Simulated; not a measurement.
# BN on SnS2: bands of a van der Waals stack, part 3 of 4

On which sheet do the band edges of BN on SnS2 lie? Spin–orbit coupling is left out of the bands unless a step names it.

DFT, PBE, plane-wave PAW, default files, scalar-relativistic.

So far, gap on the k-mesh (eV): step 2 (relaxation) 0.726.

### 3. Unfolding onto the small cell (continued)

The intensity has structure finer than the step of the table below, so its rows give means over 1 eV, whole bins alone (the curve runs from -23.5 to 1.38 eV). Peaks (eV: height): N K -4.0: 99.7, -1.0: 87.3; N K, E along x -8.2: 78.2, -4.0: 113; N K, E along y -8.2: 78.2, -4.0: 113; N K, E along z -1.0: 242; B K -14.8: 57.0, -4.0: 99.9.

Shapes are the site's partial DOS without matrix elements, which overweights lines from ligand s bands. The intensity by emission energy less the core level's binding energy, zero at the valence-band maximum; means over each step; 7 of 13 lines; values in % of the unpolarised maximum:

```tsv
emission energy less the core level's binding energy (eV)	N K	N K, E along x	N K, E along y	N K, E along z	B K	B K, E along x	B K, E along y
-23	0.200	0.262	0.262	0.0767	0.844	1.23	1.23
-22	0.238	0.314	0.314	0.0852	1.12	1.63	1.63
-21	0.292	0.390	0.390	0.0951	1.57	2.30	2.30
-20	0.380	0.517	0.517	0.107	2.41	3.55	3.55
-19	0.562	0.783	0.783	0.121	4.34	6.44	6.44
-18	1.08	1.55	1.55	0.140	10.2	15.3	15.3
-17	2.09	3.05	3.05	0.163	23.2	34.6	34.6
-16	2.80	4.10	4.10	0.190	38.5	57.6	57.6
-15	2.55	3.72	3.72	0.224	53.8	80.5	80.5
-14	1.63	2.31	2.31	0.273	34.6	51.6	51.6
-13	1.39	1.91	1.91	0.342	10.9	15.9	15.9
-12	1.77	2.44	2.44	0.440	5.45	7.53	7.53
-11	2.88	4.06	4.06	0.530	3.94	5.48	5.48
-10	6.97	10.1	10.1	0.698	4.83	6.83	6.83
-9	30.7	45.5	45.5	1.01	15.7	22.9	22.9
-8	48.5	72.0	72.0	1.62	29.5	43.3	43.3
-7	42.9	62.7	62.7	3.32	23.8	33.4	33.4
-6	51.6	70.9	70.9	12.9	36.1	43.9	43.9
-5	77.3	88.1	88.1	55.6	73.4	67.5	67.5
-4	93.7	105	105	71.6	93.0	90.1	90.1
-3	80.0	73.9	73.9	92.3	72.1	57.1	57.1
-2	77.9	54.5	54.5	125	57.9	38.0	38.0
-1	79.7	15.7	15.7	208	36.3	10.5	10.5
0	29.8	2.82	2.82	83.7	6.39	1.97	1.97
```

Table of broadened DOS, unweighted empty DOS by E, zero at the valence-band maximum; read off at these points:

E (eV), broadened DOS, unweighted empty DOS (states/eV/cell) and a bar:
```
    -0.97        0.0 
    -0.77        0.0 
    -0.67        0.0 
    -0.47        0.0 
    -0.27        0.0 
    -0.07        0.0 
     0.03        0.0 
     0.23        0.0 
     0.43        0.3 
     0.53        0.6 #
     0.73        1.5 ##
     0.93        2.7 ####
     1.03        3.2 ####
     1.23        4.1 ######
     1.43        5.6 ########
     1.63        7.7 ###########
     1.73        8.2 ###########
     1.93        6.9 #########
     2.13        3.6 #####
     2.23        2.1 ###
     2.43        0.5 #
     2.63        0.1 
     2.73        0.1 
     2.93        0.3 
     3.13        0.6 #
     3.33        0.8 #
     3.43        1.0 #
     3.63        1.9 ###
     3.83        3.6 #####
     3.93        4.7 ######
     4.13        6.7 #########
     4.33        7.7 ###########
     4.43        8.1 ###########
     4.63       10.4 ##############
     4.83       14.7 ####################
     5.03       17.9 ########################
     5.13       19.1 ##########################
     5.33       22.0 ##############################
```

The spectra weight each projected shell by its atomic cross section (Dirac–Hartree–Slater) and angular factor, for unpolarised light with the analyser at 90° from the beam. Broadening, on top of any smearing of the DOS itself: a Gaussian of 0.3 eV and a Lorentzian of 0.1 eV plus 0.08 times the binding energy (full widths), Fermi edge at 20 K. Each atom is damped by exp[−depth/(λ cos θ)], θ = 45° from the normal, λ from the universal curve. Curves are cut 10 eV under the photon energy, above any shell that the free atom's threshold puts out of reach, or at the lower edge of the window: 10.8 eV at 21.2 eV, 23.5 eV at 100 eV, 23.5 eV at 600 eV, 23.5 eV at 1486.7 eV and 23.5 eV at 5414.7 eV. Dipole terms alone, which is rough above 3 keV; no background, satellites or final-state effects.

How the area divides among the shells (%):

```tsv
shell	21.2 eV	100 eV	600 eV	1486.7 eV	5414.7 eV
S 3s	0.0	3.7	6.6	8.6	17.4
S 3p	14.0	9.5	8.2	4.8	2.7
Sn 5s	0.0	0.3	1.0	1.9	7.5
Sn 5p	1.3	0.1	0.9	1.7	4.5
Sn 4d	0.0	16.8	71.9	76.7	62.5
N 2s	0.0	17.8	7.5	5.0	4.7
N 2p	69.9	43.7	2.5	0.7	0.2
B 2s	1.8	4.9	1.2	0.7	0.5
B 2p	13.0	3.2	0.1	0.0	0.0
```

Cross sections used, in Mb an electron:

```tsv
shell	21.2 eV	100 eV	600 eV	1486.7 eV	5414.7 eV
S 3s	-	0.12	0.0063	9.8e-4	4.3e-5
S 3p	1.1	0.13	0.0034	2.5e-4	3.5e-6
Sn 5s	0.0091	0.032	0.0029	6.1e-4	5.4e-5
Sn 5p	0.64	0.012	0.0017	3.7e-4	2.2e-5
Sn 4d	-	0.20	0.029	0.0037	7.0e-5
N 2s	-	0.23	0.0060	5.8e-4	1.4e-5
N 2p	3.1	0.17	6.8e-4	2.8e-5	1.8e-7
B 2s	0.80	0.12	0.0018	1.4e-4	2.8e-6
B 2p	1.6	0.027	7.6e-5	2.4e-6	1.4e-8
```

Regions along c: top from 11.6 to 20.1 Å, bottom from 0.2 to 11.6 Å.

States with weight above 0.08 nearest the zero at K of the zone, within the window kept, -5.6 to 2.0 eV (levels that the program groups as degenerate share a row):

```tsv
E (eV)	weight, total	weight, top	weight, bottom
-3.08	0.41	0.00	0.41
-3.08	0.83	0.00	0.83
-1.21	0.22	0.00	0.22
-1.21	0.11	0.00	0.11
-1.11	0.36	0.00	0.36
-1.11	0.72	0.01	0.72
-1.00	0.09	0.00	0.09
0.00	0.99	0.98	0.01
0.72	0.17	0.00	0.17
0.73	0.34	0.00	0.34
```

States with weight above 0.08 nearest the zero at Γ of the zone, within the window kept, -5.6 to 2.0 eV (levels that the program groups as degenerate share a row):

```tsv
E (eV)	weight, total	weight, top	weight, bottom
-5.23	0.85	0.61	0.23
-1.51	0.59	0.03	0.57
-1.30	1.99	1.99	0.00
0.73	0.13	0.00	0.13
1.43	0.25	0.02	0.23
```

States with weight above 0.08 nearest the zero at M of the zone, within the window kept, -5.6 to 2.0 eV (levels that the program groups as degenerate share a row):

```tsv
E (eV)	weight, total	weight, top	weight, bottom
-4.19	1.00	1.00	0.00
-3.75	0.47	0.00	0.47
-3.75	0.47	0.00	0.47
-2.45	0.36	0.00	0.36
-2.44	0.36	0.00	0.35
-1.35	0.18	0.06	0.12
-1.32	0.14	0.01	0.13
-0.92	0.91	0.90	0.01
1.65	0.28	0.01	0.27
1.67	0.27	0.00	0.27
```

The largest force component on a free atom is 0.086 eV/Å. The relaxation held a dispersion term that this run leaves out, so the two needn't agree; the term doesn't enter the levels.

### 4. Unfolding onto the lower sheet

The supercell folds the bands of 4 small cells together. Projecting each state on the small cell's wave vectors undoes that and gives the initial-state part of what angle-resolved photoemission maps, without matrix elements.

input.yaml reads:

```yaml
crystal:
  lattice:
    - [7.428406258, 0.0, 0.0]
    - [-3.714203129, 6.4331885291, 0.0]
    - [0.0, 0.0, 20.272064295]
  atoms:
    - { symbol: "N", position: [0.2777414677, 0.8888624806, 0.6535262063] }
    - { symbol: "N", position: [0.2777578769, 0.5555157539, 0.656458526] }
    - { symbol: "N", position: [0.611121013, 0.8888624806, 0.6535262063] }
    - { symbol: "N", position: [0.2777578738, 0.2222256336, 0.6564585165] }
    - { symbol: "N", position: [0.6110411357, 0.5555123311, 0.6543473145] }
    - { symbol: "N", position: [0.9444712064, 0.8889424128, 0.6543471497] }
    - { symbol: "N", position: [0.6111210067, 0.2222420134, 0.6535264008] }
    - { symbol: "N", position: [0.9444711953, 0.5555123311, 0.6543473145] }
    - { symbol: "N", position: [0.9444677598, 0.2222256336, 0.6564585165] }
    - { symbol: B, position: [0.1666855202, 0.6665900426, 0.6546942172] }
    - { symbol: B, position: [0.166660949, 0.3333218981, 0.6567993092] }
    - { symbol: B, position: [0.4999045224, 0.6665900426, 0.6546942172] }
    - { symbol: B, position: [0.1666855371, 1.0000783477, 0.6546941604] }
    - { symbol: B, position: [0.4999045264, 0.3332973295, 0.6546942945] }
    - { symbol: B, position: [0.8333276331, 0.6666552661, 0.6538513722] }
    - { symbol: B, position: [0.4999942809, 0.9999885618, 0.6533953692] }
    - { symbol: B, position: [0.8333928031, 0.3332973295, 0.6546942945] }
    - { symbol: B, position: [0.8333928106, 1.0000783477, 0.6546941604] }
    - { symbol: S, position: [0.3336441384, 0.1663562997, 0.4896087484] }
    - { symbol: S, position: [0.333643983, 0.6672879659, 0.4896088065] }
    - { symbol: S, position: [0.8327121613, 0.1663562997, 0.4896087484] }
    - { symbol: S, position: [0.8333333114, 0.6666666228, 0.4895254036] }
    - { symbol: Sn, position: [0.166666759, 0.333333518, 0.4175877895] }
    - { symbol: Sn, position: [0.1667738307, 0.833387021, 0.4172705605] }
    - { symbol: Sn, position: [0.6666132017, 0.3332264034, 0.4172704787] }
    - { symbol: Sn, position: [0.6666131902, 0.833387021, 0.4172705605] }
    - { symbol: S, position: [0.0001613764, 0.0003227529, 0.345087631] }
    - { symbol: S, position: [0.0001615654, 0.4998389689, 0.345087616] }
    - { symbol: S, position: [0.4999999908, -1.83e-08, 0.3448506947] }
    - { symbol: S, position: [0.4996774035, 0.4998389689, 0.345087616] }
kpoints:
  mp_grid: { grid: [6, 6, 1] }
scf:
  occupations: { method: fermi_dirac, width: 0.02 }
  n_extra_bands: 25
hamiltonian:
  xc: pbe
  pseudopotentials: { kind: paw }
output:
  forces: true
  write_potential: true
  volumetric_format: []
  eigenstates:
    kpoints:
      - [-0.33333333, -0.33333333, 0.0]
      - [-0.375, -0.375, 0.0]
      - [-0.41666667, -0.41666667, 0.0]
      - [-0.45833333, -0.45833333, 0.0]
      - [0.5, 0.5, 0.0]
      - [0.45833333, 0.45833333, 0.0]
      # [... 29 more points ...]
      - [-0.25, 0.5, 0.0]
      - [-0.29166667, -0.41666667, 0.0]
    e_range: [-6.0, 4.0]
    unfold:
      supercell_matrix: [[2, 0, 0], [0, 2, 0], [0, 0, 1]]
      layers: { axis: 3, edges: [0.009705, 0.572149, 0.9921] }
efield:
  axis: 3
  dipole_correction: true
```

Run with:

```
$ dft run input.yaml --threads 4 --pin off --max-ram 14336MiB --backend cpu --events-out ev --progress --plain --runs-dir out
```

Numbers of over 12 decimals in the logs are rounded to 6 here.

Log:

```text
[...]
Crystal: 30 atoms, lattice volume = 968.768 Å³
Basis set: ecut = 420 eV, 18895 PW (Γ), exchange–correlation on 100×100×288 points (8 copies of the dense FFT grid, shifted against one another)
Bands: 113, of which v1, the nominal top of the filled ones, is band 88 counted from 1 (87 counted from 0)
Symmetry: 6 space group operations
[...]
k-points: 7 of 36 (time reversal used)
[...]
SCF iter   1: F=—  HF=-36199.440673 eV  |F-HF|=—  |Δ(HF+E_count)|=         —  Δρ=2.10e-3  dr2=2.10e-1  ethr=1.77e-3  p=0.216 e·Å  D=4.03e-2 V/Å  ΔV_dip=-0.82 eV  dr2_dipole=6.26e-4  V_vac-E_F(+/−)=4.89/5.69 eV  ⟨swp⟩=8.3  Hψ=4043  notcnv=0  defer=65
[...]
SCF iter   9: F=-36199.377670 eV  HF=-36199.377670 eV  |F-HF|=4.53e-8  |Δ(HF+E_count)|=   3.11e-7  Δρ=1.76e-6  dr2=2.40e-8  ethr=5.68e-11  p=0.055 e·Å  D=1.02e-2 V/Å  ΔV_dip=-0.21 eV  dr2_dipole=5.08e-10  V_vac-E_F(+/−)=5.43/5.63 eV  ⟨swp⟩=24.6  Hψ=8065  notcnv=0
SCF 1 converged in 9 iterations: F = -36199.377670 eV  dr2 = 2.40e-8
[...]
SCF converged after 9 iterations
Free energy (F): -36199.377670 eV
[...]
Internal energy: -36199.377670 eV  (E = F + TS)
E sigma→0 (E₀):  -36199.377670 eV
Fermi energy:    -0.086917 eV
Dipole field:    D = 0.010217 V/Å  (p = 0.054697 e·Å, saw-weighted, corrected)
Work function:   Φ+ = 5.4264 eV   Φ− = 5.6335 eV
[...]
--- Forces (eV/Å), atoms counted from 1 ---
  atom   1  N      0.00165093     0.00095317     0.02932711
  atom   2  N      0.00000000    -0.00004954     0.03170606
  atom   3  N     -0.00165093     0.00095317     0.02932711
  atom   4  N     -0.00004290     0.00002477     0.03170606
  atom   5  N      0.00034942     0.00020174     0.03080697
  atom   6  N      0.00000000    -0.00040347     0.03080697
  atom   7  N      0.00000000    -0.00190634     0.02932711
  atom   8  N     -0.00034942     0.00020174     0.03080697
  atom   9  N      0.00004290     0.00002477     0.03170606
  atom  10  B     -0.00003905     0.00043952     0.04019088
  atom  11  B     -0.00000000    -0.00000000     0.04410403
  atom  12  B      0.00003905     0.00043952     0.04019088
  atom  13  B      0.00036111    -0.00025358     0.04019088
  atom  14  B      0.00040016    -0.00018594     0.04019088
  atom  15  B     -0.00000000    -0.00000000     0.03584927
  atom  16  B     -0.00000000    -0.00000000     0.04120179
  atom  17  B     -0.00040016    -0.00018594     0.04019088
  atom  18  B     -0.00036111    -0.00025358     0.04019088
  atom  19  S     -0.00228384     0.00131857    -0.01882538
  atom  20  S      0.00000000    -0.00263715    -0.01882538
  atom  21  S      0.00228384     0.00131857    -0.01882538
  atom  22  S      0.00000000     0.00000000    -0.02282526
  atom  23  Sn    -0.00000000     0.00000000    -0.05344629
  atom  24  Sn    -0.00229122    -0.00132284    -0.05453413
  atom  25  Sn    -0.00000000     0.00264568    -0.05453413
  atom  26  Sn     0.00229122    -0.00132284    -0.05453413
  atom  27  S     -0.00000000    -0.00010202    -0.08601147
  atom  28  S     -0.00008835     0.00005101    -0.08601147
  atom  29  S     -0.00000000    -0.00000000    -0.08334584
  atom  30  S      0.00008835     0.00005101    -0.08601147
  max |Σ_I F_I| component: 9.04e-5 eV/Å
--- Band table (eV; the first three rows and the last of 7) ---
  k-point 0: bands = [... 84 lower, -1.4503, -1.4503, -0.4465, -0.4465, 0.2766, 0.2833, 0.2833, 0.9876, ... 21 higher]
  k-point 1: bands = [... 84 lower, -1.5342, -1.3709, -0.5995, -0.5989, 0.4064, 0.5662, 0.5699, 1.2806, ... 21 higher]
  k-point 2: bands = [... 84 lower, -1.4697, -1.3363, -0.9922, -0.9921, 0.7534, 1.1156, 1.1185, 1.5164, ... 21 higher]
  k-point 6: bands = [... 84 lower, -1.5478, -1.2033, -1.1928, -1.1649, 1.3899, 1.4895, 1.5020, 1.5118, ... 21 higher]
```

Run time: 4.4 min. Hardware: 4 threads of Arm Neoverse V1, shared host; peak memory 4.1 GiB.

A(k,E), total over k along the path and E. Zero: valence-band maximum.

Ten even steps from '0' (0.09 eV⁻¹) to '9' (4.69 eV⁻¹), each cell a mean:
```
333332211132012223100000000233
000000000002331000220000012100
000000000000000000023100121000
000000000000000000001233210000
000000000000000000000011000000
000000000000000000000012100000
000000000000000000001211121000
000122210011111111121100012100
224555433345664445654333222322
655644468877986445566678875566
467433455669999843224432345554
743333442264125662113311112337
443434311441013346222232222565
542134213511111213773346666434
223331135200100121356667654332
124522353000000023212466766411
234355630000000014214677553332
533544530000000014555543444335
776455232100000021354210124667
565444434100000011354100013775
642112245310000223222332333236
234322321633333322200012111022
```
Columns: k along the path (Å⁻¹) from 0 to 2.67; rows upwards: E (eV) from -5.34 to 1.90.

A(k,E), top over k along the path and E. Zero: valence-band maximum.

Ten even steps from '0' (0.01 eV⁻¹) to '9' (2.95 eV⁻¹), each cell a mean:
```
000000000000000000000000000000
000000000000000000000000000000
000000000000000000000000000000
000000000000000000000000000000
000000000000000000000000000000
000000000000000000000122210000
000000000000000000001221231000
100123210000000000122000013111
123454331000000012431000001321
225531112100000012222123321232
355211000110000111113421233233
952211100010001110014410112349
655542111001011000022232223796
773123311111110000121135677657
333111111000110000211135543554
123422110001011002211354455211
113344410000111112225999731101
111332341110000125468754552111
123444244100000132245311136421
442134546200000122453000002664
952113467510001445431000001249
357533533843234533310000001033
```
Columns: k along the path (Å⁻¹) from 0 to 2.67; rows upwards: E (eV) from -5.34 to 1.90.

A(k,E), bottom over k along the path and E. Zero: valence-band maximum.

Values in eV⁻¹, 12 rows by 16 columns, each cell a mean:
```
1.02 1.02 0.94 0.70 0.47 0.91 1.09 1.13 0.77 1.09 0.54 0.12 0.09 0.29 1.11 1.03
0.10 0.11 0.10 0.09 0.09 0.13 0.36 0.23 0.11 0.18 0.88 1.05 0.81 1.03 0.22 0.11
0.06 0.07 0.07 0.07 0.08 0.10 0.14 0.12 0.09 0.09 0.14 0.39 0.65 0.22 0.08 0.06
0.10 0.12 0.13 0.13 0.14 0.20 0.27 0.25 0.21 0.18 0.18 0.19 0.19 0.16 0.12 0.10
0.59 0.79 0.84 0.82 0.86 1.55 2.28 1.91 1.41 1.38 1.38 1.23 1.08 0.75 0.60 0.57
1.81 1.50 1.26 1.85 2.91 3.07 4.14 3.90 2.30 1.50 1.46 1.56 1.71 1.97 1.96 1.87
0.58 0.67 1.08 1.50 0.87 1.93 0.81 1.35 2.26 1.37 0.42 0.41 0.40 0.37 0.39 0.55
0.21 0.35 1.13 0.50 1.45 0.84 0.16 0.25 0.97 1.65 2.23 1.64 1.23 0.93 0.43 0.20
0.40 1.19 0.77 1.41 1.30 0.13 0.07 0.09 0.52 0.73 0.54 1.15 1.59 1.55 1.17 0.42
1.74 1.32 1.28 1.21 0.21 0.06 0.05 0.05 0.09 0.79 0.58 0.26 0.20 0.62 1.32 1.71
2.18 1.62 1.19 0.37 0.09 0.06 0.06 0.06 0.06 0.20 0.92 0.59 0.26 0.41 1.33 2.19
0.23 0.28 0.18 0.09 0.13 0.29 0.41 0.38 0.21 0.11 0.19 0.85 1.16 1.08 0.53 0.23
```
Columns: k along the path (Å⁻¹) from 0 to 2.67; rows upwards: E (eV) from -5.34 to 1.90.

Peaks of A(k,E) at the labelled points: for each region the eleven nearest the zero at most, each over 6 % of that point's highest, and the highest may be left out; weight and spread sum the levels within three half widths or 0.3 eV, so near peaks share levels. Peaks of the spectral function, the first 40 of 51 rows:

```tsv
point	weight on	E (eV)	A (1/eV)	weight near the peak	rms spread of levels (eV)
K	total	-4.86	4.333	1.943	0.072
K	total	-4.3	4.864	3.1	0.213
K	total	-3.86	2.937	3.174	0.224
K	total	-2.64	3.259	1.353	0.001
K	total	-1.94	4.557	2.376	0.075
K	total	-1.3	3.616	1.93	0.077
K	total	1.84	2.145	0.999	0.005
K	top	-4.86	3.996	1.942	0.072
K	top	-3.7	0.546	0.193	0.083
K	top	-2.64	3.104	1.353	0.001
K	top	-1.94	3.805	2.019	0.072
K	top	-1.22	0.722	0.251	0.078
K	top	-0.74	0.632	0.255	0.1
K	bottom	-4.3	4.445	2.975	0.204
K	bottom	-3.88	2.586	2.979	0.204
K	bottom	-2.04	0.836	0.357	0.066
K	bottom	-1.32	2.931	1.678	0.075
K	bottom	1.84	2.115	0.991	0.002
Γ	total	-5.24	1.988	0.929	0.008
Γ	total	-3.62	0.48	0.179	0.002
Γ	total	-2.7	0.857	0.541	0.188
Γ	total	-1.38	6.258	5.113	0.207
Γ	total	-1.02	5.111	4.117	0.184
Γ	total	0	0.522	0.151	0
Γ	total	1.44	2.179	0.998	0
Γ	top	-5.24	1.162	0.547	0.01
Γ	top	-3.62	0.427	0.179	0.002
Γ	top	-2.72	0.731	0.539	0.188
Γ	top	-1.3	0.278	0.143	0.093
Γ	top	0	0.33	0.151	0
Γ	bottom	-5.24	0.826	0.383	0.002
Γ	bottom	-1.4	6.033	4.97	0.209
Γ	bottom	-1.02	5.022	3.997	0.186
Γ	bottom	1.44	2.133	0.98	0
M	total	-5.02	2.234	1.024	0.032
M	total	-3.62	4.518	1.94	0.002
M	total	-3.04	4.7	2.869	0.154
M	total	-2.72	3.406	3.82	0.243
M	total	-2.5	3.024	1.861	0.124
M	total	-1.2	4.746	2.629	0.073
```

From the valence-band maximum. The planar mean, electrostatic potential by z:

```tsv
z (Å)	planar mean, electrostatic potential (eV)
0	5.89
1	5.99
2	5.99
3	5.99
4	5.99
5	5.91
6	4.21
7	-4.85
8	-3.84
9	-4.31
10	-4.62
11	4.51
12	4.86
13	-17.7
14	-0.0784
15	5.60
16	5.78
17	5.79
18	5.79
19	5.79
20	5.86
```

Regions along c: top from 11.6 to 20.1 Å, bottom from 0.2 to 11.6 Å.

States with weight above 0.08 nearest the zero at K of the zone, within the window kept, -5.6 to 2.0 eV (levels that the program groups as degenerate share a row):

```tsv
E (eV)	weight, total	weight, top	weight, bottom
-2.65	0.45	0.45	0.00
-2.65	0.45	0.45	0.00
-2.08	0.12	0.09	0.04
-2.06	0.71	0.49	0.22
-1.93	0.78	0.69	0.09
-1.90	0.76	0.74	0.02
-1.36	0.98	0.05	0.93
-1.21	0.93	0.18	0.75
-0.76	0.08	0.08	0.00
1.84	1.00	0.01	0.99
```

States with weight above 0.08 nearest the zero at Γ of the zone, within the window kept, -5.6 to 2.0 eV (levels that the program groups as degenerate share a row):

```tsv
E (eV)	weight, total	weight, top	weight, bottom
-3.00	0.08	0.08	0.00
-2.72	0.18	0.18	0.00
-2.71	0.09	0.09	0.00
-2.47	0.10	0.10	0.00
-1.51	1.00	0.02	0.97
-1.38	2.00	0.00	2.00
-1.30	0.10	0.10	0.00
-1.00	2.00	0.00	2.00
0.00	0.15	0.15	0.00
1.43	1.00	0.02	0.98
```

States with weight above 0.08 nearest the zero at M of the zone, within the window kept, -5.6 to 2.0 eV (levels that the program groups as degenerate share a row):

```tsv
E (eV)	weight, total	weight, top	weight, bottom
-2.47	0.63	0.30	0.34
-2.47	0.32	0.15	0.17
-1.30	0.63	0.63	0.00
-1.21	0.66	0.03	0.63
-1.21	0.33	0.02	0.32
-1.11	0.33	0.00	0.33
-1.11	0.67	0.00	0.66
0.00	0.62	0.61	0.01
0.72	0.33	0.00	0.33
0.73	0.67	0.01	0.66
```

The largest force component on a free atom is 0.086 eV/Å. The relaxation held a dispersion term that this run leaves out, so the two needn't agree; the term doesn't enter the levels.

[end of part 3 of 4]

[Logs are printed without paths, hosts, clocks, repeated set-up lines and the standing remarks that a program may print on its own settings, such as how far it seeks lower states.]

[Hosts, paths, dates, database ids (printed as entryN), source tags and the programs' standing remarks are cut or masked in the printed files.]

[Maps of the electrostatic potential energy from the program leave out the sawtooth potential of an applied field or a dipole correction, so their vacuum need not be flat; work functions include it.]
